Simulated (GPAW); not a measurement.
# Quasiparticle gap of CaCl2 (1T monolayer) in GPAW

Aim: the G0W0 gap of CaCl2 (1T monolayer) on PBE, step by step.

Calculated with GPAW 26.7.0; PBE and many-body steps on it, plane waves.

### 1. The starting structure

The cell holds 3 atoms: 1 Ca and 2 Cl. Its edges and angles: a = 3.929 Å, b = 3.929 Å, c = 14.200 Å, α = 90.0°, β = 90.0°, γ = 120.0°. Vacuum lies along c.

The start is a generated structure, not a measured one.

### 2. Relaxation

This step: GPAW 26.7.0; DFT, PBE, plane waves, PAW.

A relaxation at this level of theory: leftover forces would pass straight into the levels.

run.py

```python
import json
import numpy as np
from gpaw.mpi import world
from ase import Atoms
from ase.constraints import FixSymmetry
from ase.filters import FrechetCellFilter
from ase.optimize import BFGS
from gpaw import GPAW, PW, FermiDirac

atoms = Atoms(['Ca', 'Cl', 'Cl'],
    cell=[[3.9285606400, 0.0000000000, 0.0000000000],
      [-1.9642803200, 3.4022333145, 0.0000000000],
      [0.0000000000, 0.0000000000, 14.2000000000]],
    scaled_positions=[[0.0000000000, 0.0000000000, 0.5000000000],
      [0.3333333333, 0.6666666667, 0.6124171539],
      [0.6666666667, 0.3333333333, 0.3875828461]],
    pbc=(True, True, False))
atoms.set_constraint(FixSymmetry(atoms))
atoms.calc = GPAW(mode=PW(550),
    xc='PBE',
    kpts={'size': (9, 9, 1), 'gamma': True},
    occupations=FermiDirac(0.02),
    convergence={'density': 1e-5},
    txt='relax.txt')
steps = []
opt = BFGS(FrechetCellFilter(atoms, mask=[1, 1, 0, 0, 0, 1]), logfile='bfgs.log')
opt.attach(lambda: steps.append([atoms.get_potential_energy(), atoms.cell[:], atoms.positions.copy(), atoms.get_forces()]))
converged = opt.run(fmax=0.03, steps=50)
res = {'converged': bool(converged), 'steps': steps, 'cell': atoms.cell[:], 'frac': atoms.get_scaled_positions()}

if world.rank == 0:
    with open('result.json', 'w') as f:
        json.dump(res, f, default=lambda x: x.tolist())
```

On the command line:

```console
mpirun -n 8 gpaw python run.py
```

Numbers of over 12 decimals in the logs are rounded to 6 here.

The program printed:

```text
Step     Time          Energy          fmax
BFGS:    0       -12.714520        0.453290
BFGS:    1       -12.721765        0.430728
BFGS:    2       -12.816888        0.263031
BFGS:    3       -12.820869        0.244873
BFGS:    4       -12.828171        0.166556
BFGS:    5       -12.832880        0.091258
BFGS:    6       -12.834954        0.028188
```

The job ended after 27 s (8 MPI ranks of Arm Neoverse V2, shared host; peak memory 1.7 GiB; 3.5 min of CPU time).

Relaxation path:

```
step  energy less that of the first step (eV)  largest force (eV/Å)
   1                                   0.0000                0.4533
   2                                  -0.0072                0.4307
   3                                  -0.1024                0.0844
   4                                  -0.1063                0.1176
   5                                  -0.1137                0.1327
   6                                  -0.1184                0.0913
   7                                  -0.1204                0.0282
```

The atoms that moved most (Å):

```
atom     dx     dy      dz  length
 Cl2  0.000  0.000  -0.199   0.199
 Cl3  0.000  0.000   0.199   0.199
```

The relaxed structure:

```
Ca Cl
1.0
     4.13127    0.00000    0.00000
    -2.06564    3.57779    0.00000
     0.00000    0.00000   14.20000
Ca Cl
1 2
Cartesian
  0.0000 0.0000 7.1000
  0.0000 2.3852 8.4976
  2.0656 1.1926 5.7024
```

### 3. Ground state

The ground-state density comes first.

run.py

```python
import json
import numpy as np
from gpaw.mpi import world
from ase import Atoms
from gpaw import GPAW, PW, FermiDirac

atoms = Atoms(['Ca', 'Cl', 'Cl'],
    cell=[[4.1312708563, 0.0000000000, 0.0000000000],
      [-2.0656354282, 3.5777855115, 0.0000000000],
      [0.0000000000, 0.0000000000, 14.2000000000]],
    scaled_positions=[[0.0000000000, 0.0000000000, 0.5000000000],
      [0.3333333333, 0.6666666667, 0.5984205433],
      [0.6666666667, 0.3333333333, 0.4015794567]],
    pbc=(True, True, False))
calc = GPAW(mode=PW(450),
    xc='PBE',
    kpts={'size': (9, 9, 1), 'gamma': True},
    occupations=FermiDirac(0.001),
    nbands=-7,
    convergence={'density': 1e-6, 'bands': -3},
    maxiter=100,
    txt='gs.txt')
atoms.calc = calc
res = {'energy': atoms.get_potential_energy()}
kpts = calc.get_ibz_k_points()
res['kpts'] = kpts
res['eigenvalues'] = [calc.get_eigenvalues(kpt=k) for k in range(len(kpts))]
res['n_electrons'] = calc.get_number_of_electrons()
calc.write('gs.gpw')

if world.rank == 0:
    with open('result.json', 'w') as f:
        json.dump(res, f, default=lambda x: x.tolist())
```

On the command line:

```console
mpirun -n 8 gpaw python run.py
```

The program printed:

```text
__  _  _
 | _ |_)|_||  |
 |__||  | ||/\| - 26.7.0

Input parameters:
  mode=PW(ecut=450.000000),
  convergence={'density': 1e-06, 'bands': -3},
  kpts=MonkhorstPack(size=(9, 9, 1), gamma=True),
  maxiter=100,
  nbands=-7,
  occupations=Occupations(name='fermi-dirac', width=0.001, fixmagmom=False),
  xc=XC(name='PBE')
  [... matrices ...]
Diagonalizing LCAO Hamiltonian
Converting LCAO to pw mode

         Cl

       Ca
             Cl

Atoms  # Å, Bohr magnetons
|   | symbol |         x |        y |        z |    initial magnetic moments |
| 0 |     Ca |  0.000000 | 0.000000 | 7.100000 | ( 0.0000,  0.0000,  0.0000) |
| 1 |     Cl | -0.000000 | 2.385190 | 8.497572 | ( 0.0000,  0.0000,  0.0000) |
| 2 |     Cl |  2.065635 | 1.192595 | 5.702428 | ( 0.0000,  0.0000,  0.0000) |

Unit cell  # Å
| periodic |         x |        y |         z |   lengths |     angles |
|      yes |  4.131271 | 0.000000 |  0.000000 |  4.131271 |  90.000000 |
|      yes | -2.065635 | 3.577786 |  0.000000 |  4.131271 |  90.000000 |
|       no |  0.000000 | 0.000000 | 14.200000 | 14.200000 | 120.000000 |

Number of symmetries: 12
Symmetry operations  # r_c * U_cc + t_c -> r_c
|    | kind |            matrix            |
|  0 |  σ   |  1, 1, 0,  0,-1, 0,  0, 0, 1 |
|  1 |  S6  |  1, 1, 0, -1, 0, 0,  0, 0,-1 |
|  2 |  E   |  1, 0, 0,  0, 1, 0,  0, 0, 1 |
|  3 |  C2  |  1, 0, 0, -1,-1, 0,  0, 0,-1 |
|  4 |  C2  |  0, 1, 0,  1, 0, 0,  0, 0,-1 |
|  5 |  C3  |  0, 1, 0, -1,-1, 0,  0, 0, 1 |
|  6 |  S6  |  0,-1, 0,  1, 1, 0,  0, 0,-1 |
|  7 |  σ   |  0,-1, 0, -1, 0, 0,  0, 0, 1 |
|  8 |  σ   | -1, 0, 0,  1, 1, 0,  0, 0, 1 |
|  9 |  i   | -1, 0, 0,  0,-1, 0,  0, 0,-1 |
| 10 |  C3  | -1,-1, 0,  1, 0, 0,  0, 0, 1 |
| 11 |  C2  | -1,-1, 0,  0, 1, 0,  0, 0,-1 |

BZ-sampling:
  Number of BZ points: 81
  Number of IBZ points: 12

  Monkhorst-Pack size: [9, 9, 1]
  Monkhorst-Pack shift: [0, 0, 0]

K-points  # in reciprocal-cell coordinates
|     |                                coordinates |     weight |
|   0 | (  0.00000000,   0.00000000,   0.00000000) | 0.01234568 |
|   1 | (  0.11111111,   0.00000000,   0.00000000) | 0.07407407 |
|   2 | (  0.22222222,  -0.11111111,   0.00000000) | 0.07407407 |
|   3 | (  0.22222222,   0.00000000,   0.00000000) | 0.07407407 |
|   4 | (  0.33333333,  -0.11111111,   0.00000000) | 0.14814815 |
|   5 | (  0.33333333,   0.00000000,   0.00000000) | 0.07407407 |
|   6 | (  0.33333333,   0.33333333,   0.00000000) | 0.02469136 |
|   7 | (  0.44444444,  -0.22222222,   0.00000000) | 0.07407407 |
|   8 | (  0.44444444,  -0.11111111,   0.00000000) | 0.14814815 |
|   9 | (  0.44444444,   0.00000000,   0.00000000) | 0.07407407 |
| ... |                                            |            |
|  11 | (  0.44444444,   0.44444444,   0.00000000) | 0.07407407 |

Plane wave coefficients: 4568
Cutoff: 450.000000 eV

Spin-components: 1 (collinear spins)
Bands:           19
Projectors:      15
Spin-degeneracy: 2
Datatype:        complex128

  Storage: CPU
  Wave functions: 16_529_088 bytes (2_066_136 per core)
  Projectors: 19_138_944 bytes (2_392_368 per core)
  [... matrices ...]
Parallelization:
  kpt:    4
  domain: 2
  band:   1

Density:
  Valence electrons: 24.0
  Components: 1
  Grid points: [21 21 70]
  Charge: 0.0  # |e|

Potential:
  Grid points: [21 21 70]

species:
  Ca:
    name:    Calcium
    Z:       20.0
    valence: 10
    core:    10
    charge:  0.0  # [|e|]
    compensation charges:
      type: gauss
      rc: 0.37  # [Å]
      lmax: 2
    cutoffs:
      filter: 2.10  # [Å]
      core: 1.17  # [Å]
    projectors
    | kind |    occ | energy [eV] | rcut [Å] |
    |   3s |  2.000 |     -47.086 |    1.175 |
    |   4s |  2.000 |      -3.766 |    1.175 |
    |   3p |  6.000 |     -28.008 |    1.154 |
    |    p |        |      -0.797 |    1.154 |
    |    d |        |       0.000 |    0.937 |

    Using partial waves for Ca as LCAO basis

  Cl:
    name:    Chlorine
    Z:       17.0
    valence: 7
    core:    10
    charge:  0.0  # [|e|]
    compensation charges:
      type: gauss
      rc: 0.25  # [Å]
      lmax: 2
    cutoffs:
      filter: 1.40  # [Å]
      core: 1.49  # [Å]
    projectors
    | kind |    occ | energy [eV] | rcut [Å] |
    |   3s |  2.000 |     -20.689 |    0.794 |
    |   3p |  5.000 |      -8.594 |    0.794 |
    |    s |        |       6.523 |    0.794 |
    |    p |        |      18.617 |    0.794 |
    |    d |        |       0.000 |    0.794 |

    Using partial waves for Cl as LCAO basis

Reference energy: -43620.768024  # eV

eigensolver:
  PPCG
  Converge bands: -3
  niter=2

density mixing:
  MSR1-Mixer
  Pratt-step length: 0.05
  Maximum mixing coefficient: 0.75
  Old densities: 10
  SVD Regularization: 0.005
  Good broyden scale: 1.0
  Trust region scale: 1.0
  Backstep threshold: 4.0
  History deletion threshold: 6.0
  Fourier metric: weight=20.0, sigma=0.015

occupation numbers:
  Fermi-Dirac:
    width: 0.0010  # eV

poisson solver:
  ecut: 3600.000000  # eV

xc functional:
  name: PBE with 2 nearest neighbor stencil

Initialization done in: 0.695 s

convergence criteria:
- Maximum integral of absolute [dens]ity change: 1e-06 electrons / valence electron
- Maximum [total energy] change in last 3 cyles: 0.0005 eV / valence electron
- Maximum integral of absolute [eigenst]ate change: 4e-08 eV^2 / valence electron
maximum number of iterations: 100

SCF iterations
|iter     |     time |      energy | eigst |  dens |
|iter:   1|  |  -12.829551 | +1.63 |       |
|iter:   2|  |  -12.855896 | +0.48 | -1.25 |
|iter:   3|  |  -12.804362 | -0.25 | -1.29 |
|iter:   4|  |  -12.796348 | -0.51 | -1.64 |
|iter:   5|  |  -12.797887c| -1.07 | -1.93 |
|iter:   6|  |  -12.798349c| -1.48 | -2.43 |
|iter:   7|  |  -12.798367c| -1.74 | -3.03 |
|iter:   8|  |  -12.798368c| -2.15 | -3.74 |
|iter:   9|  |  -12.798368c| -2.66 | -4.31 |
|iter:  10|  |  -12.798368c| -3.24 | -4.92 |
|iter:  11|  |  -12.798368c| -3.69 | -6.01c|
|iter:  12|  |  -12.798368c| -3.93 | -6.42c|
|iter:  13|  |  -12.798368c| -4.42 | -6.94c|
|iter:  14|  |  -12.798368c| -5.00 | -7.57c|
|iter:  15|  |  -12.798368c| -5.42 | -7.85c|
|iter:  16|  |  -12.798368c| -5.78 | -8.72c|
|iter:  17|  |  -12.798368c| -6.24 | -9.13c|
|iter:  18|  |  -12.798368c| -6.52 | -9.72c|
|iter:  19|  |  -12.798368c| -7.07 |-10.38c|
|iter:  20|  |  -12.798368c| -7.36 |-10.63c|
|iter:  21|  |  -12.798368c| -7.74c|-10.70c|

Converged in 21 steps
SCF loop duration: 5.782 s (0.275 s/step)
Energy contributions relative to reference atoms: (reference = -43620.768024)
  [... matrices ...]
Energy contributions:
  Kinetic:          12.871271
  Coulomb:         -11.831074
  Zero:             -0.557948
  External:          0.000000
  Xc:              -13.280617
  Entropy:          -0.000000
  Spinorbit:         0.000000
  ----------------------------
  Free energy:     -12.798368
  Extrapolated:    -12.798368

dipole moment: (-6.819141, -11.811099, 0.000018)  # |e|*Ang

Fermi level: -2.033
Eigenvalues  # (at kpt = [0.000, 0.000, 0.000])
| band index |      eig [eV] | occ [0-2] |
|          0 |       -42.907 |     2.000 |
|        ... |               |           |
|          4 |       -17.480 |     2.000 |
|          5 |       -17.047 |     2.000 |
|          6 |        -6.304 |     2.000 |
|          7 |        -5.724 |     2.000 |
|          8 |        -5.724 |     2.000 |
|          9 |        -4.951 |     2.000 |
|         10 |        -4.951 |     2.000 |
|         11 |        -4.926 |     2.000 |
|         12 |         1.256 |     0.000 |
|         13 |         1.606 |     0.000 |
|         14 |         1.606 |     0.000 |
|         15 |         2.262 |     0.000 |
|         16 |         2.535 |     0.000 |
|         17 |         3.013 |     0.000 |
|         18 |         3.306 |     0.000 |

Gap: 5.817 eV
Transition (v -> c):
  (s=0, k=2, n=11, [0.22, -0.11, 0.00]) -> (s=0, k=9, n=12, [0.44, 0.00, 0.00])
Direct/indirect transitions are different
Direct gap: 6.028 eV
Transition at: (s=0, k=5, n=11, [0.33, 0.00, 0.00])
vacuum-level: 3.347  # V
# Writing to gs.gpw (mode='')
  [... matrices ...]
```

The job ended after 8.3 s (8 MPI ranks; peak memory 1.3 GiB; 64 s of CPU time).

Numbers from this step:

```yaml
total_energy: -12.80 eV
gap: 5.817 eV
k_of_the_valence_top: 0.2222, -0.1111, 0
k_of_the_conduction_bottom: 0.4444, 0, 0
least_direct_gap: 6.028 eV
```

The gap is indirect, with the least direct gap 0.21 eV higher.

### 4. Bands along the symmetry lines

Levels along a band path, at the cheap level, show where the edges lie and whether the meshes to come will hold them.

run.py

```python
import json
import numpy as np
from gpaw.mpi import world
from gpaw import GPAW

path = [[0.000000, 0.000000, 0.000000],
    [0.062500, 0.000000, 0.000000],
    [0.125000, 0.000000, 0.000000],
    [0.187500, 0.000000, 0.000000],
    [0.250000, 0.000000, 0.000000],
    [0.312500, 0.000000, 0.000000],
    [0.375000, 0.000000, 0.000000],
    [0.437500, 0.000000, 0.000000],
    [0.500000, 0.000000, 0.000000],
    [0.479167, 0.041667, 0.000000],
    [0.458333, 0.083333, 0.000000],
    [0.437500, 0.125000, 0.000000],
    [0.416667, 0.166667, 0.000000],
    [0.395833, 0.208333, 0.000000],
    [0.375000, 0.250000, 0.000000],
    [0.354167, 0.291667, 0.000000],
    [0.333333, 0.333333, 0.000000],
    [0.291667, 0.291667, 0.000000],
    [0.250000, 0.250000, 0.000000],
    [0.208333, 0.208333, 0.000000],
    [0.166667, 0.166667, 0.000000],
    [0.125000, 0.125000, 0.000000],
    [0.083333, 0.083333, 0.000000],
    [0.041667, 0.041667, 0.000000],
    [0.000000, 0.000000, 0.000000]]
calc = GPAW('gs.gpw').fixed_density(kpts=path,
    symmetry='off',
    nbands=22,
    convergence={'bands': 18},
    txt='bands.txt')
res = {}
kpts = calc.get_ibz_k_points()
res['kpts'] = kpts
res['eigenvalues'] = [calc.get_eigenvalues(kpt=k) for k in range(len(kpts))]
res['n_electrons'] = calc.get_number_of_electrons()

if world.rank == 0:
    with open('result.json', 'w') as f:
        json.dump(res, f, default=lambda x: x.tolist())
```

On the command line:

```console
mpirun -n 8 gpaw python run.py
```

The program printed:

```text
Diagonalizing LCAO Hamiltonian
Converting LCAO to pw mode
convergence criteria:
- Maximum integral of absolute [eigenst]ate change: 4e-08 eV^2 / valence electron
maximum number of iterations: 100

SCF iterations
|iter     |     time |      energy | eigst |  dens |
|iter:   1|  |             | +1.92 |       |
|iter:   2|  |             | +0.76 |       |
|iter:   3|  |             | +0.04 |       |
[...]
|iter:  19|  |             | -7.10 |       |
|iter:  20|  |             | -7.24 |       |
|iter:  21|  |             | -7.41c|       |
SCF steps: 21
  __  _  _
 | _ |_)|_||  |
 |__||  | ||/\| - 26.7.0

Input parameters:
  mode=PW(ecut=450.000000),
  convergence={'bands': 18},
  gpts=array([21, 21, 70]),
  kpts=KPoints(kpts=array([[0.      , 0.      , 0.      ],
         [0.0625  , 0.      , 0.      ],
         [0.125   , 0.      , 0.      ],
         [0.1875  , 0.      , 0.      ],
[...]
[0.479167, 0.041667, 0.      ],
         [0.458333, 0.083333, 0.      ],
[...]
[0.416667, 0.166667, 0.      ],
[...]
[0.25    , 0.25    , 0.      ],
[...]
[0.125   , 0.125   , 0.      ],
         [0.083333, 0.083333, 0.      ],
         [0.041667, 0.041667, 0.      ],
         [0.      , 0.      , 0.      ]])),
  maxiter=100,
  nbands=22,
  occupations=Occupations(name='fermi-dirac', width=0.001, fixmagmom=False),
  parallel={},
  symmetry=Symmetry(point_group=False, time_reversal=False),
  xc=XC(name='PBE')
  [... matrices ...]
timing:  # [seconds]
  Total: 0.095  # ━━━━━━━━━━━━━━━━━━━━━━━━━━━━━━━━━━━━━━━━━━━━━━━━━━━━━━━━━━━
```

Wall time 13 s (8 MPI ranks); peak memory 1.4 GiB.

This step gave:

```
gap                        : 5.800 eV
k of the valence top       : 0.125, 0.125, 0
k of the conduction bottom : 0.5, 0, 0
least direct gap           : 6.029 eV
```

The gap is 5.800 eV, −0.017 eV from the run before at this level.

Electronic bands along the path, in eV, zero at the top of the highest filled band:

```
  point  band 9  band 10  band 11  band 12  band 13  band 14  band 15  band 16
      Γ   -0.91    -0.14    -0.14    -0.12     6.07     6.42     6.42     7.07
halfway   -0.85    -0.67    -0.36    -0.02     6.05     6.94     6.98     7.19
      M   -0.68    -0.67    -0.42    -0.39     5.80     7.16     7.47     8.06
halfway   -0.95    -0.68    -0.41    -0.39     6.13     7.02     7.19     7.94
      K   -1.33    -0.64    -0.43    -0.43     6.63     6.87     6.87     7.98
halfway   -0.90    -0.70    -0.45    -0.03     6.29     6.54     7.24     7.42
      Γ   -0.91    -0.14    -0.14    -0.12     6.07     6.42     6.42     7.07
```

### 5. Empty states on the mesh, 6×6×1 mesh, 351 bands

The sums over transitions need many empty states on a uniform mesh; this step solves for them.

run.py

```python
import json
import numpy as np
from gpaw.mpi import world
from gpaw import GPAW

calc = GPAW('gs.gpw').fixed_density(kpts={'size': (6, 6, 1), 'gamma': True},
    parallel={'domain': 1, 'band': 1},
    txt='nscf.txt')
calc.diagonalize_full_hamiltonian(nbands=351)
calc.write('full.gpw', mode='all')
res = {}
kpts = calc.get_ibz_k_points()
res['kpts'] = kpts
res['eigenvalues'] = [calc.get_eigenvalues(kpt=k) for k in range(len(kpts))]
res['n_electrons'] = calc.get_number_of_electrons()

if world.rank == 0:
    with open('result.json', 'w') as f:
        json.dump(res, f, default=lambda x: x.tolist())
```

On the command line:

```console
mpirun -n 7 gpaw python run.py
```

The program printed:

```text
Diagonalizing LCAO Hamiltonian
Converting LCAO to pw mode
convergence criteria:
- Maximum integral of absolute [eigenst]ate change: 4e-08 eV^2 / valence electron
maximum number of iterations: 100

SCF iterations
|iter     |     time |      energy | eigst |  dens |
|iter:   1|  |             | +1.68 |       |
|iter:   2|  |             | +0.52 |       |
|iter:   3|  |             | -0.19 |       |
[...]
|iter:  30|  |             | -7.15 |       |
|iter:  31|  |             | -7.35 |       |
|iter:  32|  |             | -7.55c|       |
SCF steps: 32
  __  _  _
 | _ |_)|_||  |
 |__||  | ||/\| - 26.7.0

Input parameters:
  mode=PW(ecut=450.000000),
  convergence={'density': 1e-06, 'bands': -3},
  gpts=array([21, 21, 70]),
  kpts=MonkhorstPack(size=(6, 6, 1), gamma=True),
  maxiter=100,
  nbands=19,
  occupations=Occupations(name='fermi-dirac', width=0.001, fixmagmom=False),
  parallel={'domain': 1, 'band': 1},
  xc=XC(name='PBE')
Matrix size: 4531x4531
# Writing to full.gpw (mode='all')
  [... matrices ...]

timing:  # [seconds]
  Total: 71.487  # ━━━━━━━━━━━━━━━━━━━━━━━━━━━━━━━━━━━━━━━━━━━━━━━━━━━━━━━━━━
```

Elapsed: 78 s, on 7 MPI ranks; peak memory 10 GiB.

Numbers from this step:

```
gap                                                           : 5.813 eV
k of the valence top                                          : 0.1667, 0, 0
k of the conduction bottom                                    : 0.5, 0.5, 0
least direct gap                                              : 6.028 eV
k points computed                                             : 7
lowest point of the top converged band, above the valence top : 81.4542 eV
```

On this mesh the gap is 5.813 eV.

[end of part 1 of 2]

[Paths, hosts, dates, memory and timing lines, banners, echoed tables and standing remarks are left out of the program output.]

[Logs are printed without paths, hosts, clocks, repeated set-up lines and the standing remarks that a program may print on its own settings, such as how far it seeks lower states.]

[Runs of the session that timed out or met a known fault of the program may be left out.]

[Hosts, paths, dates, database ids (printed as entryN), source tags and the programs' standing remarks are cut or masked in the printed files.]
